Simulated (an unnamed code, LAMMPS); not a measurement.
# Amorphous SiO1.8 (140 atoms) in motion, part 2 of 2

Aim: follow amorphous SiO1.8 (140 atoms) for a short time with forces from DFT, then look at structure and electrons in the last frame.

unnamed code; Kohn-Sham DFT, PBE, PAW (set soft_2), plane waves.

The cell: 50 Si and 90 O. The quench rate of 100 K/ps is many orders above laboratory rates. The starting topology of bonds comes from the classical model. Sampling is at Γ alone, for a cell whose shortest periodic width is 13 Å.

So far. Step 4 (Dynamics started at 400 K): Over the second half of 70 fs the temperature averages 1417 K, rising from about 1401 to 1479 K (means over the first and last quarter of that half). The conserved energy stays within 0.39 meV/atom, peak to peak. From first frame to last O has the largest mean square displacement, 0.27 Å² at the end; the farthest move is 1.26 Å. The mean temperature of 1417 K lies well off the 400 K of the input, so the thermostat hasn't yet brought the run to equilibrium.

## Step 6: Single point at the last frame

The last frame is solved again with fuller output, to read the electronic structure of a thermally displaced geometry.

input.yaml

```yaml
crystal:
  lattice:
    - [13.0955, 0.0, 0.0]
    - [0.0, 13.0955, 0.0]
    - [0.0, 0.0, 13.0955]
  atoms:
    - { symbol: Si, position: [0.97748, 0.78423, 0.73445] }
    - { symbol: Si, position: [0.13542, 0.90232, 0.93041] }
    - { symbol: Si, position: [0.43331, 0.44772, 0.45849] }
    - { symbol: Si, position: [0.13567, 0.39964, 0.4652] }
    - { symbol: Si, position: [0.59655, 0.88618, 0.87408] }
    - { symbol: Si, position: [0.00712, 0.9478, 0.40968] }
    - { symbol: Si, position: [0.29256, 0.71284, 0.86053] }
    - { symbol: Si, position: [0.36627, 0.05959, 0.55601] }
    - { symbol: Si, position: [0.37267, 0.77913, 0.19497] }
    - { symbol: Si, position: [0.86295, 0.5168, 0.26265] }
    - { symbol: Si, position: [0.49785, 0.41857, 0.16336] }
    - { symbol: Si, position: [0.62533, 0.20666, 0.17247] }
    - { symbol: Si, position: [0.04305, 0.18455, 0.43096] }
    - { symbol: Si, position: [0.55167, 0.99698, 0.0603] }
    - { symbol: Si, position: [0.10213, 0.62548, 0.46657] }
    - { symbol: Si, position: [0.41087, 0.97546, 0.31483] }
    - { symbol: Si, position: [0.22703, 0.14417, 0.70553] }
    - { symbol: Si, position: [0.25576, 0.53055, 0.91496] }
    - { symbol: Si, position: [0.45199, 0.45763, 0.75915] }
    - { symbol: Si, position: [0.96437, 0.61671, 0.07322] }
    - { symbol: Si, position: [0.20475, 0.61377, 0.13546] }
    - { symbol: Si, position: [0.53873, 0.22179, 0.5067] }
    - { symbol: Si, position: [0.7428, 0.87062, 0.12822] }
    - { symbol: Si, position: [0.51036, 0.71728, 0.98219] }
    - { symbol: Si, position: [0.73598, 0.70146, 0.32129] }
    - { symbol: Si, position: [0.16948, 0.6344, 0.68264] }
    - { symbol: Si, position: [0.05827, 0.3975, 0.86034] }
    - { symbol: Si, position: [0.52454, 0.58788, 0.33016] }
    - { symbol: Si, position: [0.82294, 0.11501, 0.50438] }
    - { symbol: Si, position: [0.54311, 0.47562, 0.92815] }
    - { symbol: Si, position: [0.08292, 0.25098, 0.2088] }
    - { symbol: Si, position: [0.23, 0.90994, 0.444] }
    [... 102 atom lines left out ...]
    - { symbol: O, position: [0.91492, 0.7501, 0.63118] }
    - { symbol: O, position: [0.51826, 0.90419, 0.77469] }
    - { symbol: O, position: [0.81076, 0.09737, 0.63239] }
    - { symbol: O, position: [0.92242, 0.18597, 0.45991] }
    - { symbol: O, position: [0.06419, 0.67958, 0.73972] }
    - { symbol: O, position: [0.61872, 0.98901, 0.95388] }
kpoints:
  mp_grid: { grid: [1, 1, 1] }
hamiltonian:
  xc: pbe
scf:
  occupations: { method: gaussian, width: 0.025 }
output:
  forces: true
  stress: true
  populations: intrinsic
  dos:
    method: { smearing: { sigma: 0.08 } }
    de: 0.1
    projected: { site_lists: { O: [O], Si: [Si] } }
  eigenvalues: true
  write_density: true
  write_potential: true
  volumetric_format: npy
```

Command:

```
> dft run input.yaml --threads 4 --pin off --max-ram 8192MiB --backend cpu --events-out ev --progress --plain --runs-dir out
```

Elapsed: 52 s, on 4 threads of Arm Neoverse V2, shared host; peak memory 3 GiB; 3.4 min of CPU time.

The program notes that the exchange-correlation potential is rough where the density is thin.

Read from the output:

```
free energy                                      : -82949.6371 eV
free energy per atom                             : -592.4974 eV/atom
SCF cycles                                       : 10
pressure                                         : -3.659 GPa
r.m.s. force component                           : 1.35 eV/Å
longest force                                    : 5.208 eV/Å
Fermi energy                                     : 3.492 eV
gap (highest filled to lowest empty level) : 0.783 eV
```

Neighbours are counted within 2.16 Å (O-Si), 2.51 Å (Si-Si), the cutoffs taken from the dynamics.

Length of the force by element and coordination:

| element | coordination | atoms | mean length of the force (eV/Å) | spread | least | most |
| --- | --- | --- | --- | --- | --- | --- |
| O | all | 90 | 1.89 | 0.979 | 0.117 | 4.53 |
| O | 1 | 1 | 0.713 | 0 | 0.713 | 0.713 |
| O | 2 | 85 | 1.92 | 0.990 | 0.117 | 4.53 |
| O | 3 | 4 | 1.46 | 0.401 | 0.830 | 1.88 |
| Si | all | 50 | 2.45 | 1.07 | 0.458 | 5.21 |
| Si | 2 | 4 | 2.97 | 1.10 | 1.15 | 3.93 |
| Si | 3 | 8 | 2.49 | 0.983 | 1.08 | 4.07 |
| Si | 4 | 35 | 2.35 | 1.09 | 0.458 | 5.21 |
| Si | 5 | 3 | 2.89 | 0.466 | 2.28 | 3.41 |

Intrinsic-atomic-orbital charges by element and coordination:

```csv
element,coordination,atoms,mean charge (e),spread,least,most
O,all,90,-0.856,0.025,-0.911,-0.792
O,1,1,-0.871,0,-0.871,-0.871
O,2,85,-0.858,0.0231,-0.911,-0.803
O,3,4,-0.806,0.0093,-0.818,-0.792
Si,all,50,1.54,0.285,0.836,1.77
Si,2,4,0.929,0.0856,0.868,1.08
Si,3,8,1.28,0.307,0.836,1.72
Si,4,35,1.66,0.140,1.23,1.77
Si,5,3,1.69,0.0063,1.68,1.70
```

States in the cell by windows of 1 eV, zero at the Fermi level; the larger projections on atomic orbitals stand beside the total:

```
from (eV)  to (eV)  total   O p  Si p  Si s
      -18      -17    3.0   0.0   0.3   0.1
      -17      -13    0.0   0.0   0.0   0.0
      -13      -12    1.7   1.1   0.1   0.5
      -12      -11   17.0  10.9   0.7   4.6
      -11      -10   25.9  17.0   1.9   5.7
      -10       -9   32.7  22.6   3.8   4.9
       -9       -8   34.5  25.2   5.8   2.4
       -8       -7   56.1  42.4  10.8   1.2
       -7       -6   48.9  38.6   7.3   0.7
       -6       -5   72.8  61.8   6.4   0.8
       -5       -4   93.3  83.8   5.2   0.8
       -4       -3   93.3  86.7   3.4   0.6
       -3       -2   54.9  49.9   2.2   1.2
       -2       -1   19.6  14.8   2.2   1.8
       -1        0    9.3   3.2   2.3   3.4
        0        1    4.0   0.8   1.6   1.1
        1        2    5.3   0.8   2.4   1.3
        2        3   18.6   2.8   7.8   4.8
        3        4   28.1   3.9  13.0   5.6
        4        5   42.7   5.6  21.0   6.1
```

The curve was stored every 0.100 eV, coarse against its broadening of 0.08 eV, so these counts are rough.

Between -24 and -18 eV lie 177 more states.

The levels nearest the highest filled one (over half full), pooled over k-points and spins:

| level less the highest filled one (eV) | occupation |
| --- | --- |
| -0.801 | 2 |
| -0.615 | 2 |
| -0.478 | 2 |
| -0.328 | 2 |
| -0.155 | 2 |
| 0 | 2 |
| 0.783 | 0 |
| 1.11 | 0 |
| 1.99 | 0 |
| 2.16 | 0 |
| 2.34 | 0 |
| 2.49 | 0 |

Valence density in the ac plane at fractional y = 0.406, with atoms of Si and O within 0.2 Å of it. It is the smooth field of the valence electrons, not physical close to the nuclei.

Ten steps, logarithmic in the rise over the least value, from '0' (0.0 e/Å³) to '9' (6.4 e/Å³), each cell a mean:
```
1121111000000111134443210000000000000
2333332110113332122333210000000000001
3223443111135764222333210000000000122
4323332101135765322222110000000012455
6533221100123443333443210112211125798
6421111111123444335676421246753235899
3210112333346886445787532469985434565
1000012322468997433454322357865333332
0000012333346775311111100123333455431
0000123576532332100000000000113688742
1111235899742112211000000000013799852
1223335788632233333210000000002466532
1233223444322333444311000000000122211
1123455421111233343221000000000122211
0124688631001122222110000000000123321
0024899852111111110000000000001123321
0013577643334432100000000000112222110
1001234323468874211211000001356542111
1100123333468875333332100002589963212
1100123333334543332332100002479863111
0000011211111112333332100001234431100
0000000000000001245542100000011110000
0000000000000001357763100000000000000
0000000000000001357763100000000000000
```
Columns run along a (13.1 Å), rows up along c (13.1 Å). Atoms in or near the plane, at fractional coordinates: Si at (0.14, 0.47), Si at (0.50, 0.16), Si at (0.06, 0.86), Si at (0.24, 0.67), O at (0.23, 0.54), O at (0.15, 0.35), O at (0.89, 0.57), O at (0.37, 0.68), O at (0.82, 0.21), O at (0.96, 0.78).

Electrostatic potential energy in the ac plane at fractional y = 0.406, with atoms of Si and O within 0.2 Å of it. With pseudopotentials it is smooth inside the atoms' cores, unlike the true potential.

Ten even steps from '0' (-46 eV) to '9' (9 eV), each cell a mean:
```
9999999999999999998778899999999999999
7666889999999999988767899999999999998
4101588999998668998878899999999999997
3000478999998568888899999999999999987
5434788999999987667899999999999998411
6888888888899986336656999997688877301
9999998644576446557535899961136423567
9999987300042004888989999985466201578
9999987410266558999999999999998655789
9999998744789999999999999999999622589
9998887301599999999999999999999610389
9886324422799987678999999999999876789
9872000478999862137899999999999998888
9874112689999864357999999999999999999
9988523689999988788999999999999999999
9998400388999999999999999999999999999
9999854445789999999999999999999999999
9999984000574369988899999999997899999
9999985101674258764578999999941279999
9999998767899898500037899999952379999
9999999999999998510047899999999999999
9999999999999998865678999999999999999
9999999999999999974479999999999999999
9999999999999999985479999999999999999
```
Columns run along a (13.1 Å; values clipped at the 3rd and 97th percentile), rows up along c (13.1 Å). Atoms in or near the plane, at fractional coordinates: Si at (0.14, 0.47), Si at (0.50, 0.16), Si at (0.06, 0.86), Si at (0.24, 0.67), O at (0.23, 0.54), O at (0.15, 0.35), O at (0.89, 0.57), O at (0.37, 0.68), O at (0.82, 0.21), O at (0.96, 0.78).

Mean intrinsic-atomic-orbital charges: O -0.86, Si +1.54 e. The largest share in the top eV of filled states is O p (47 % of the projected weight), and in the lowest eV of empty states Si p (43 % of the projected weight).

Local excerpt of 15 atoms (numbers count through the whole input) about Si11, which has 3 bonded neighbours where the commonest count for Si is 4; x, y, z are measured from there.

```
atom      x      y      z  distance (Å)  bonds  intrinsic-atomic-orbital charge (e)     Fx     Fy  Fz (eV/Å)
Si11   0.00   0.00   0.00          0.00      3                                 1.72  -2.14  -1.56       0.81
O134   0.44   1.21   0.94          1.59      2                                -0.86   0.97   0.16      -1.53
 O82   0.48  -1.54   0.37          1.65      2                                -0.84  -0.11   1.08      -0.75
 O65   0.13   0.30  -1.65          1.68      2                                -0.82  -0.79  -1.38       4.05
 O74  -1.91   0.18   1.01          2.17      1                                -0.87  -0.47  -0.23      -0.48
Si28   0.35   2.22   2.18          3.13      4                                 1.77   3.47   0.57       0.86
Si30   0.59   0.75  -3.08          3.22      2                                 1.08   0.23   3.79      -1.01
Si12   1.67  -2.78   0.12          3.24      4                                 1.33  -2.01  -0.72      -0.87
 O88   3.00  -2.06  -0.33          3.65      2                                -0.86   0.85   0.84       0.01
O105   0.46   1.16   3.44          3.66      2                                -0.86   2.07   1.80      -0.59
Si37  -3.62   0.05   1.14          3.79      4                                 1.68   2.08  -0.14      -3.15
 O93  -2.82   2.04  -1.59          3.83      2                                -0.84  -1.09  -1.51      -1.94
O103   0.82   2.49  -2.90          3.91      2                                -0.83  -0.06  -1.67       0.41
 O59  -0.97   3.11   2.18          3.92      2                                -0.83  -3.80   1.36       1.54
 Si3  -0.85   0.38   3.86          3.97      2                                 0.88  -1.81  -3.20       0.67
```

The column of bonds counts only the pairs O-Si within 2.16 Å, Si-Si within 2.51 Å; other neighbours, such as metal atoms beside each other in a compound, aren't counted, and periodic images can show an atom twice.

## Step 7: What came out

| Item | Value |
| --- | --- |
| mean temperature, second half | 1417 K |
| temperature swing, second half | 38.9 K |
| slope of the conserved energy against time, by least squares | -2.174 meV/atom/ps |
| free energy per atom | -592.4974 eV/atom |
| pressure | -3.659 GPa |
| r.m.s. force component | 1.35 eV/Å |
| gap (highest filled to lowest empty level) | 0.783 eV |
| wall time of the 3 DFT runs | 34 min |

**Reading.** Over the second half of 70 fs the temperature averages 1417 K, rising from about 1401 to 1479 K (means over the first and last quarter of that half). The conserved energy stays within 0.39 meV/atom, peak to peak. The mean temperature of 1417 K lies well off the 400 K of the input, so the thermostat hasn't yet brought the run to equilibrium. The count of bonds goes from 193 in the first frame to 185 in the last, by one set of cutoffs: 9 pairs passed out of them and 1 came within. The run spans 0.07 ps, too short for its means to be equilibrium values. Counting bonds as in the table, 94 % of O atoms have 2 and 70 % of Si atoms have 4 bonded neighbours. 94 % of the oxygens bridge two formers (Si) and 1 % are non-bridging; 4 % join three.

Between filled and empty levels lie 0.783 eV (at Γ alone); a semilocal functional tends to put such gaps too low. In a disordered cell it changes from sample to sample, and tail or defect levels can set it.

Caveats: The starting topology of bonds comes from the classical model; in DFT 9 of its 193 bonded pairs passed out of the cutoffs and 1 came within them. The pressure of -3.7 GPa is that of one thermal frame at a volume set beforehand, without the kinetic term.

[Logs are printed without paths, hosts, clocks, repeated set-up lines and the standing remarks that a program may print on its own settings, such as how far it seeks lower states.]

[Hosts, paths, dates, database ids (printed as entryN), source tags and the programs' standing remarks are cut or masked in the printed files.]
